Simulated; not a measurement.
# Te2Mo monolayer (1T): modes against biaxial strain in the plane of the sheet, part 2 of 2

Wanted: the shifts of the zone-centre modes of Te2Mo monolayer (1T) with strain.

DFT PBEsol, scalar-relativistic, plane waves, PAW; PAW set soft_1.

So far, highest optical mode at the zone centre (no LO-TO term) (cm⁻¹): step 5 (zone-centre response at rest) 249; step 7 (strain 5 %) 252.

## Step 8: Relaxation of a member: biaxial strain of -3 % in the plane of the sheet

The cell takes a biaxial strain of -3 % in the plane of the sheet. The cell is held, and the atoms relax in it.

input.yaml

```yaml
crystal:
  lattice:
    - [3.3267147423, 0.0, 0.0]
    - [-1.6633573712, 2.8810194779, 0.0]
    - [0.0, 0.0, 30.424]
  atoms:
    - { symbol: Mo, position: [0.0, 0.0, 0.328687878] }
    - { symbol: Te, position: [0.3333333333, 0.6666666667, 0.3909668739] }
    - { symbol: Te, position: [0.6666666667, 0.3333333333, 0.2664088821] }
  periodic: [true, true, false]
kpoints:
  mp_grid: { grid: [15, 15, 1] }
hamiltonian:
  xc: pbesol
  pseudopotentials: { kind: paw, paw: { folder: soft_1 }, xc_functional: pbe }
scf:
  occupations: { method: methfessel_paxton, width: 0.2 }
output:
  forces: true
  stress: true
  eigenvalues: true
relax:
  adjacent_minimum: "off"
  f_tol: 0.001
  max_steps: 60
```

The run is started by

```bash
> dft run input.yaml --threads 4 --pin off --max-ram 16384MiB --backend cpu --events-out ev --progress --plain --runs-dir out
```

Run time: 20 s. Hardware: 4 threads of Arm Neoverse V1, shared host; peak memory 0.76 GiB; 78 s of CPU time.

The steps of the relaxation:

```
step  energy less that of the first step (eV)  largest force component (eV/Å)
   1                                   0.0000                          0.1919
   2                                   0.0124                          0.4235
   3                                  -0.0027                          0.0087
   4                                  -0.0027                          0.0002
   5                                  -0.0027                          0.0002
```

Relaxation step 2 was tried and not accepted.

The run keeps the 12 symmetry operations that it works with, so distortions that break them were not tested.

The atoms that moved most (Å):

```csv
atom,dx,dy,dz,length
Te3,0.000,0.000,-0.014,0.014
Te2,0.000,0.000,0.014,0.014
```

Final coordinates:

```xyz
3
Lattice="3.3267 0.0000 0.0000 -1.6634 2.8810 0.0000 0.0000 0.0000 30.4240" Properties=species:S:1:pos:R:3
Mo    0.0000    0.0000   10.0000
Te    0.0000    1.9207   11.9093
Te    1.6634    0.9603    8.0907
```

Numbers from this step:

| Property | Result |
| --- | --- |
| area per atom | 3.195 Å² |

The largest force component left is 0.20 meV/Å.

## Step 9: Zone-centre modes of the member: biaxial strain of -3 % in the plane of the sheet

The zone-centre modes follow for biaxial strain of -3 % in the plane of the sheet.

input.yaml, the sections that differ from step 8:

```yaml
crystal:
  lattice:
    - [3.3267147423, 0.0, 0.0]
    - [-1.6633573712, 2.8810194779, 0.0]
    - [0.0, 0.0, 30.424]
  atoms:
    - { symbol: Mo, position: [0.0, 0.0, 0.328687878] }
    - { symbol: Te, position: [0.3333333333, 0.6666666667, 0.3914426242] }
    - { symbol: Te, position: [0.6666666667, 0.3333333333, 0.2659331318] }
  periodic: [true, true, false]
output:
  eigenvalues: true
phonons:
  method: dfpt
# kpoints, hamiltonian, scf: as in step 8
# relax: removed
```

It took 1.9 min on 4 threads; peak memory 2 GiB; 7.3 min of CPU time.

This step gave:

| Quantity | Value |
| --- | --- |
| sum-rule residual before enforcement | 9.67e-5 eV/Å² |
| highest optical mode at the zone centre (no LO-TO term) | 246.5 cm⁻¹ |
| lowest optical zone-centre mode | 112.9 cm⁻¹ |

Patterns of degenerate modes are one choice out of their space. Modes at Γ, with each element's share of the kinetic energy:

```csv
mode,frequency (cm⁻¹),symmetry,Mo %,Te %
1,0.0,acoustic,27,73
2,0.0,acoustic,27,73
3,0.0,acoustic,27,73
4,112.9,Eg,0,100
5,112.9,Eg,0,100
6,165.9,A1g,0,100
7,187.4,Eu,73,27
8,187.4,Eu,73,27
9,246.5,A2u,73,27
```

The lowest optical mode is real, 113 cm⁻¹, and the highest lies at 246.5 cm⁻¹.

## Step 10: The series together

The members are set side by side, also those not shown above.

Energies are extrapolated to zero smearing, and E0 is that at rest; the cell is clamped and the atoms are relaxed; all runs use 15×15×1 k points and Methfessel-Paxton smearing of 0.2 eV. State of the crystal along the series:

| strain (%) | E - E0 (meV/atom) |
| --- | --- |
| -3 | 21.21 |
| -2 | 8.855 |
| -1 | 2.06 |
| 0 | 0 |
| 1 | 2.095 |
| 2 | 7.845 |
| 3 | 16.8 |
| 4 | 28.57 |
| 5 | 42.89 |

Optical modes are counted from below at rest and tracked from member to member by their patterns, and modes that stay within 0.3 cm⁻¹ of each other stand once; labels, where given, are those at rest; the cell is clamped and the atoms are relaxed; all runs use 15×15×1 k points and Methfessel-Paxton smearing of 0.2 eV. Optical modes along the series:

```
strain (%)  optical mode 1 Eg (cm⁻¹)  optical mode 2 A1g (cm⁻¹)  optical mode 3 Eu (cm⁻¹)  optical mode 4 A2u (cm⁻¹)
        -3                     112.9                      165.9                     187.4                      246.5
        -2                     112.8                      166.9                     185.7                      247.2
        -1                     112.7                      164.6                     183.3                      247.9
         0                     112.6                        163                     180.7                      249.1
         1                     112.5                      161.5                     177.7                      250.3
         2                     112.5                        160                     174.2                      251.5
         3                     112.4                      158.5                     170.3                      252.3
         4                     112.3                      157.1                     165.8                      252.7
         5                     112.2                      155.1                     160.8                      252.2
```

Value and slope at zero strain of a cubic (a lower polynomial where under five rows exist) through the rows within 2 % of rest. Slopes at rest:

```
              mode  frequency (cm⁻¹)  shift per percent of strain (cm⁻¹)
 optical mode 1 Eg             112.6                               -0.07
optical mode 2 A1g               163                               -1.48
 optical mode 3 Eu             180.7                                -2.8
optical mode 4 A2u               249                                1.26
```

## Step 11: Outcome

| Property | Result |
| --- | --- |
| members | 9 |
| highest optical mode at the zone centre (no LO-TO term), at rest | 249.1 cm⁻¹ |
| optical mode 1 Eg, shift per percent | -0.07 cm⁻¹ |
| optical mode 2 A1g, shift per percent | -1.48 cm⁻¹ |
| optical mode 3 Eu, shift per percent | -2.80 cm⁻¹ |
| optical mode 4 A2u, shift per percent | 1.26 cm⁻¹ |

What this shows: Within 2 % of rest optical mode 2 A1g and optical mode 4 A2u bend away from a straight line, so a single slope holds only near rest. The fastest shift in the table of slopes is -2.8 cm⁻¹ for each percent (optical mode 3 Eu). These are harmonic frequencies at zero temperature: anharmonic shifts, linewidths and thermal expansion are left out. Spin-orbit coupling is left out, which can matter for the heavy elements here. With no gap, or one that is small against the smearing, the frequencies hang on the k mesh and the smearing, most of all near Kohn anomalies. A semilocal functional can close a gap that the real compound would have, so the metallic treatment may be an artefact of the level. The starting cell was built on a prototype and not taken from a measurement. The PAW files were made for PBE; the program adapts parts of them to the functional of the run, but their partial waves stay those of PBE, an approximation that was not tested in this session. Only the zone centre was solved, so an instability at another wavevector cannot show here.

[Logs are printed without paths, hosts, clocks, repeated set-up lines and the standing remarks that a program may print on its own settings, such as how far it seeks lower states.]

[Hosts, paths, dates, database ids (printed as entryN), source tags and the programs' standing remarks are cut or masked in the printed files.]
